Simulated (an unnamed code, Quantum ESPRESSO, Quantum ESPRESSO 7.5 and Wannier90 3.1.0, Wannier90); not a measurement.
# Ballistic channels from Wannier functions: straight Sb chain, spacing 2.75 Å

Aim: a Wannier model and the conductance steps that follow from it, for this wire: straight Sb chain, spacing 2.75 Å.

Calculated with Quantum ESPRESSO 7.5 and Wannier90 3.1.0; plane-wave DFT, PBEsol, GBRV ultrasoft pseudopotentials (cross-check by the unnamed code with PAW datasets).

## (1) The starting structure

The cell holds 1 atom: 1 Sb. Its edges and angles: a = 8.000 Å, b = 8.000 Å, c = 2.750 Å, α = 90.0°, β = 90.0°, γ = 90.0°. Vacuum lies along a and b. The structure's axis is c.

## (2) SCF with pw.x

scf.in reads:

```
&control
  prefix = 'scf'
  outdir = './out'
  pseudo_dir = './pseudo'
  calculation = 'scf'
  tprnfor = .true.
/
&system
  ibrav = 0
  nat = 1
  ntyp = 1
  ecutwfc = 34
  ecutrho = 170
  occupations = 'smearing'
  smearing = 'mv'
  degauss = 0.005
/
&electrons
  conv_thr = 1e-07
  mixing_beta = 0.4
  electron_maxstep = 120
  mixing_mode = 'local-TF'
/
ATOMIC_SPECIES
  Sb  121.7600  sb_pbesol_v1.4.uspp.F.UPF
CELL_PARAMETERS angstrom
  8.00000000000000 0.00000000000000 0.00000000000000
  0.00000000000000 8.00000000000000 0.00000000000000
  0.00000000000000 0.00000000000000 2.75000000000000
ATOMIC_POSITIONS crystal
  Sb  0.000000000000 0.000000000000 0.000000000000
K_POINTS automatic
  1 1 28 0 0 0
```

Run with:

```
$ OMP_NUM_THREADS=1 mpirun -n 2 pw.x -nk 2 -in scf.in > scf.out
```

Output:

```text
Program PWSCF v.7.5 starts
[citation notice left out]

     Parallel version (MPI & OpenMP), running on       2 processor cores
     Number of MPI processes:                 2
     Threads/MPI process:                     1

     MPI processes distributed on     1 nodes
[...]
Current dimensions of program PWSCF are:
     Max number of different atomic species (ntypx) = 10
     Max number of k-points (npk) =  40000
     Max angular momentum in pseudopotentials (lmaxx) =  4
     Message from routine setup:
     using ibrav=0 with symmetry is DISCOURAGED, use correct ibrav instead

     K-points division:     npool     =       2
     Subspace diagonalization in iterative solution of the eigenvalue problem:
     a serial algorithm will be used

     G-vector sticks info
     --------------------
     sticks:   dense  smooth     PW     G-vecs:    dense   smooth      PW
     Sum        3093    2469    749                44473    31823    5375

     Using Slab Decomposition

     bravais-lattice index     =            0
     lattice parameter (alat)  =      15.1178  a.u.
     unit-cell volume          =    1187.7069 (a.u.)^3
     number of atoms/cell      =            1
     number of atomic types    =            1
     number of electrons       =        15.00
     number of Kohn-Sham states=           12
     kinetic-energy cutoff     =      34.0000  Ry
     charge density cutoff     =     170.0000  Ry
     scf convergence threshold =      1.0E-07
     mixing beta               =       0.4000
     number of iterations used =            8  local-TF  mixing
     Exchange-correlation= SLA  PW   PSX  PSC
                           (   1   4  10   8   0   0   0)

     celldm(1)=  15.117809  celldm(2)=   0.000000  celldm(3)=   0.000000
     celldm(4)=   0.000000  celldm(5)=   0.000000  celldm(6)=   0.000000

     crystal axes: (cart. coord. in units of alat)
               a(1) = (   1.000000   0.000000   0.000000 )
               a(2) = (   0.000000   1.000000   0.000000 )
               a(3) = (   0.000000   0.000000   0.343750 )

     reciprocal axes: (cart. coord. in units 2 pi/alat)
               b(1) = (  1.000000  0.000000  0.000000 )
               b(2) = (  0.000000  1.000000  0.000000 )
               b(3) = (  0.000000  0.000000  2.909091 )

     PseudoPot. # 1 for Sb read from file:
     ./pseudo/sb_pbesol_v1.4.uspp.F.UPF
     Pseudo is Ultrasoft + core correction, Zval = 15.0
     Generated by new atomic code, or converted to UPF format
     Using radial grid of  891 points,  6 beta functions with:
                l(1) =   0
                l(2) =   0
                l(3) =   1
                l(4) =   1
                l(5) =   2
                l(6) =   2
     Q(r) pseudized with  8 coefficients,  rinner =    1.350   1.350   1.350
                                                       1.350   1.350

     atomic species   valence    mass     pseudopotential
     Sb               15.00   121.76000     Sb( 1.00)

     16 Sym. Ops., with inversion, found

   Cartesian axes

     site n.     atom                  positions (alat units)
         1        Sb     tau(   1) = (   0.0000000   0.0000000   0.0000000  )

     number of k points=    15  Marzari-Vanderbilt smearing, width (Ry)=  0.0050
                       cart. coord. in units 2pi/alat
        k(    1) = (   0.0000000   0.0000000   0.0000000), wk =   0.0714286
        k(    2) = (   0.0000000   0.0000000   0.1038961), wk =   0.1428571
        k(    3) = (   0.0000000   0.0000000   0.2077922), wk =   0.1428571
        k(    4) = (   0.0000000   0.0000000   0.3116883), wk =   0.1428571
        k(    5) = (   0.0000000   0.0000000   0.4155844), wk =   0.1428571
        k(    6) = (   0.0000000   0.0000000   0.5194805), wk =   0.1428571
        k(    7) = (   0.0000000   0.0000000   0.6233766), wk =   0.1428571
        k(    8) = (   0.0000000   0.0000000   0.7272727), wk =   0.1428571
        k(    9) = (   0.0000000   0.0000000   0.8311688), wk =   0.1428571
        k(   10) = (   0.0000000   0.0000000   0.9350649), wk =   0.1428571
[...]
k(   15) = (   0.0000000   0.0000000  -1.4545455), wk =   0.0714286

     Dense  grid:    44473 G-vectors     FFT dimensions: (  64,  64,  24)

     Smooth grid:    31823 G-vectors     FFT dimensions: (  60,  60,  20)

     Estimated max dynamical RAM per process >      97.63 MB

     Estimated total dynamical RAM >     184.40 MB

     Initial potential from superposition of free atoms

     starting charge      14.0000, renormalised to      15.0000

     negative rho (up, down):  1.757E-04 0.000E+00
     Starting wfcs are    9 randomized atomic wfcs +    3 random wfcs

     total cpu time spent up to now is        1.2 secs

     per-process dynamical memory:    32.9 Mb

     Self-consistent Calculation

     iteration #  1     ecut=    34.00 Ry     beta= 0.40
     Davidson diagonalization with overlap
     ethr =  1.00E-02,  avg # of iterations =  7.3

     negative rho (up, down):  2.992E-02 0.000E+00

     total cpu time spent up to now is        1.7 secs

     total energy              =    -184.77050225 Ry
     estimated scf accuracy    <       1.22360485 Ry

     iteration #  2     ecut=    34.00 Ry     beta= 0.40
[...]
negative rho (up, down):  1.136E-01 0.000E+00

[...]
total energy              =    -184.39666614 Ry
     estimated scf accuracy    <       0.65513170 Ry

     iteration #  3     ecut=    34.00 Ry     beta= 0.40
[...]
negative rho (up, down):  1.082E-01 0.000E+00

[...]
total energy              =    -184.49874867 Ry
     estimated scf accuracy    <       0.04547313 Ry

     iteration #  4     ecut=    34.00 Ry     beta= 0.40
[...]
negative rho (up, down):  8.261E-02 0.000E+00

[...]
total energy              =    -184.50015910 Ry
     estimated scf accuracy    <       0.00872159 Ry

     iteration #  5     ecut=    34.00 Ry     beta= 0.40
[...]
negative rho (up, down):  1.705E-02 0.000E+00

[...]
total energy              =    -184.49578673 Ry
     estimated scf accuracy    <       0.00320919 Ry

     iteration #  6     ecut=    34.00 Ry     beta= 0.40
[...]
negative rho (up, down):  6.838E-03 0.000E+00

[...]
total energy              =    -184.49581566 Ry
     estimated scf accuracy    <       0.00054320 Ry

     iteration #  7     ecut=    34.00 Ry     beta= 0.40
[...]
negative rho (up, down):  1.040E-03 0.000E+00

[...]
total energy              =    -184.49581841 Ry
     estimated scf accuracy    <       0.00010117 Ry

     iteration #  8     ecut=    34.00 Ry     beta= 0.40
[...]
negative rho (up, down):  1.034E-04 0.000E+00

[...]
total energy              =    -184.49580474 Ry
     estimated scf accuracy    <       0.00001295 Ry

     iteration #  9     ecut=    34.00 Ry     beta= 0.40
[...]
negative rho (up, down):  2.843E-05 0.000E+00

[...]
total energy              =    -184.49580847 Ry
     estimated scf accuracy    <       0.00000774 Ry

     iteration # 10     ecut=    34.00 Ry     beta= 0.40
[...]
negative rho (up, down):  3.659E-05 0.000E+00

[...]
End of self-consistent calculation

          k = 0.0000 0.0000 0.0000 (  3949 PWs)   bands (ev):

   -31.2816 -30.9872 -30.9864 -30.8993 -30.8993 -12.6611  -4.0127  -4.0127
     1.1038   2.4158   3.3946   4.0618

          k = 0.0000 0.0000 0.1039 (  3957 PWs)   bands (ev):

   -31.2753 -30.9871 -30.9864 -30.9016 -30.9016 -12.6355  -3.9857  -3.9857
     1.1283   2.4408   3.4191   4.0872

          k = 0.0000 0.0000 0.2078 (  3961 PWs)   bands (ev):

   -31.2572 -30.9863 -30.9858 -30.9079 -30.9079 -12.5585  -3.9048  -3.9048
     1.2018   2.5155   3.4925   4.1633

          k = 0.0000 0.0000 0.3117 (  3969 PWs)   bands (ev):

   -31.2278 -30.9852 -30.9847 -30.9183 -30.9183 -12.4299  -3.7709  -3.7709
     1.3235   2.6400   3.6147   4.2934

          k = 0.0000 0.0000 0.4156 (  3953 PWs)   bands (ev):

   -31.1880 -30.9838 -30.9833 -30.9312 -30.9312 -12.2492  -3.5851  -3.5851
     1.4897   2.8144   3.2928   3.7860

          k = 0.0000 0.0000 0.5195 (  3942 PWs)   bands (ev):

   -31.1405 -30.9819 -30.9815 -30.9468 -30.9468 -12.0158  -3.3494  -3.3494
     1.6519   2.1623   3.0386   4.0061

[...]
the Fermi energy is    -2.3954 ev

!    total energy              =    -184.49580979 Ry
     estimated scf accuracy    <       0.00000006 Ry
     smearing contrib. (-TS)   =      -0.00011845 Ry
     internal energy E=F+TS    =    -184.49569134 Ry

     The total energy is F=E-TS. E is the sum of the following terms:
     one-electron contribution =    -223.53580133 Ry
     hartree contribution      =     113.52763017 Ry
     xc contribution           =     -43.43334179 Ry
     ewald contribution        =     -31.05417839 Ry

     convergence has been achieved in  10 iterations

     negative rho (up, down):  3.659E-05 0.000E+00

     Forces acting on atoms (cartesian axes, Ry/au):

     atom    1 type  1   force =     0.00000000    0.00000000    0.00000000

     Total force =     0.000000     Total SCF correction =     0.000000

[...]
=------------------------------------------------------------------------------=
   JOB DONE.
=------------------------------------------------------------------------------=
```

Run time: 5.7 s. Hardware: 2 MPI ranks of AMD EPYC 9R45, shared host; peak memory 0.18 GiB.

Read from the output:

```
free energy  : -2510.1934 eV
Fermi energy : -2.395 eV
```

The program's own clock; routines nest. Time by routine:

```tsv
routine	wall time (s)	calls
PWSCF	4.98	1
electrons	3.68	1
c_bands	1.55	10
cegterg	1.38	80
h_psi	1.35	426
fftw	1.27	6652
vloc_psi	1.25	426
init_run	1.14	1
sum_band	0.81	10
newd	0.62	11
mix_rho	0.55	10
ffts	0.55	1060
hinit0	0.38	1
potinit	0.36	1
```

The run needed 10 iterations to bring the estimated error under 1e-07 Ry.

## (3) Full uniform mesh without symmetry

Wannier90 needs the states on a whole uniform mesh, listed point by point, without symmetry.

nscf.in reads:

```
&control
  prefix = 'nscf'
  outdir = './out'
  pseudo_dir = './pseudo'
  calculation = 'nscf'
/
&system
  ibrav = 0
  nat = 1
  ntyp = 1
  ecutwfc = 34
  ecutrho = 170
  occupations = 'smearing'
  smearing = 'mv'
  degauss = 0.005
  nosym = .true.
  noinv = .true.
  nbnd = 17
/
&electrons
  conv_thr = 1e-09
  mixing_beta = 0.4
  electron_maxstep = 120
  mixing_mode = 'local-TF'
  diago_full_acc = .true.
/
ATOMIC_SPECIES
  Sb  121.7600  sb_pbesol_v1.4.uspp.F.UPF
CELL_PARAMETERS angstrom
  8.00000000000000 0.00000000000000 0.00000000000000
  0.00000000000000 8.00000000000000 0.00000000000000
  0.00000000000000 0.00000000000000 2.75000000000000
ATOMIC_POSITIONS crystal
  Sb  0.000000000000 0.000000000000 0.000000000000
K_POINTS crystal
14
  0.0000000000 0.0000000000 0.0000000000 0.0714285714
  0.0000000000 0.0000000000 0.0714285714 0.0714285714
  0.0000000000 0.0000000000 0.1428571429 0.0714285714
  0.0000000000 0.0000000000 0.2142857143 0.0714285714
  0.0000000000 0.0000000000 0.2857142857 0.0714285714
  0.0000000000 0.0000000000 0.3571428571 0.0714285714
  0.0000000000 0.0000000000 0.4285714286 0.0714285714
  0.0000000000 0.0000000000 0.5000000000 0.0714285714
  0.0000000000 0.0000000000 0.5714285714 0.0714285714
  0.0000000000 0.0000000000 0.6428571429 0.0714285714
  0.0000000000 0.0000000000 0.7142857143 0.0714285714
  0.0000000000 0.0000000000 0.7857142857 0.0714285714
  0.0000000000 0.0000000000 0.8571428571 0.0714285714
  0.0000000000 0.0000000000 0.9285714286 0.0714285714
```

Run with:

```
$ cp -r out/scf.save out/nscf.save
$ cp out/scf.xml out/nscf.xml
$ OMP_NUM_THREADS=1 mpirun -n 2 pw.x -nk 1 -in nscf.in > nscf.out
```

Output:

```text
[banner, memory and clock lines left out]
Program PWSCF v.7.5 starts
[citation notice left out]

[...]
bravais-lattice index     =            0
     lattice parameter (alat)  =      15.1178  a.u.
     unit-cell volume          =    1187.7069 (a.u.)^3
     number of atoms/cell      =            1
     number of atomic types    =            1
     number of electrons       =        15.00
     number of Kohn-Sham states=           17
     kinetic-energy cutoff     =      34.0000  Ry
     charge density cutoff     =     170.0000  Ry
     Exchange-correlation= SLA  PW   PSX  PSC
                           (   1   4  10   8   0   0   0)

[...]
PseudoPot. # 1 for Sb read from file:
     ./pseudo/sb_pbesol_v1.4.uspp.F.UPF
     Pseudo is Ultrasoft + core correction, Zval = 15.0
     Generated by new atomic code, or converted to UPF format
     Using radial grid of  891 points,  6 beta functions with:
                l(1) =   0
                l(2) =   0
                l(3) =   1
                l(4) =   1
                l(5) =   2
                l(6) =   2
     Q(r) pseudized with  8 coefficients,  rinner =    1.350   1.350   1.350
                                                       1.350   1.350

     atomic species   valence    mass     pseudopotential
     Sb               15.00   121.76000     Sb( 1.00)

     No symmetry found

[...]
number of k points=    14  Marzari-Vanderbilt smearing, width (Ry)=  0.0050
[...]
Dense  grid:    44473 G-vectors     FFT dimensions: (  64,  64,  24)

     Smooth grid:    31823 G-vectors     FFT dimensions: (  60,  60,  20)

     The potential is recalculated from file :
     ./out/nscf.save/charge-density

     negative rho (up, down):  3.659E-05 0.000E+00
     Starting wfcs are    9 randomized atomic wfcs +    8 random wfcs

     Band Structure Calculation
     Davidson diagonalization with overlap

     ethr =  6.67E-12,  avg # of iterations = 38.3

     End of band structure calculation

          k = 0.0000 0.0000 0.0000 (  3949 PWs)   bands (ev):

   -31.2784 -30.9841 -30.9833 -30.8961 -30.8961 -12.6584  -4.0106  -4.0106
     1.1061   2.4185   3.3958   4.0626   4.0626   4.5417   6.6093   6.6093
     6.9713

          k = 0.0000 0.0000 0.2078 (  3961 PWs)   bands (ev):

   -31.2540 -30.9832 -30.9827 -30.9048 -30.9048 -12.5559  -3.9027  -3.9027
     1.2042   2.5181   3.4936   4.1640   4.1640   4.6160   5.6652   6.7100
     6.7100

[...]
the Fermi energy is    -2.3641 ev
     (compare with:    -2.3954 eV, computed in scf)

[...]
```

Elapsed: 3.5 s, on 2 MPI ranks; peak memory 0.12 GiB.

This step gave:

| Item | Value |
| --- | --- |
| Fermi energy | -2.364 eV |

[end of part 1 of 5]

[Logs are printed without paths, hosts, clocks, repeated set-up lines and the standing remarks that a program may print on its own settings, such as how far it seeks lower states.]

[Hosts, paths, dates, database ids (printed as entryN), source tags and the programs' standing remarks are cut or masked in the printed files.]

[Maps of the electrostatic potential energy from the unnamed code leave out the sawtooth potential of an applied field or a dipole correction, so their vacuum need not be flat; planar profiles and work functions include it.]
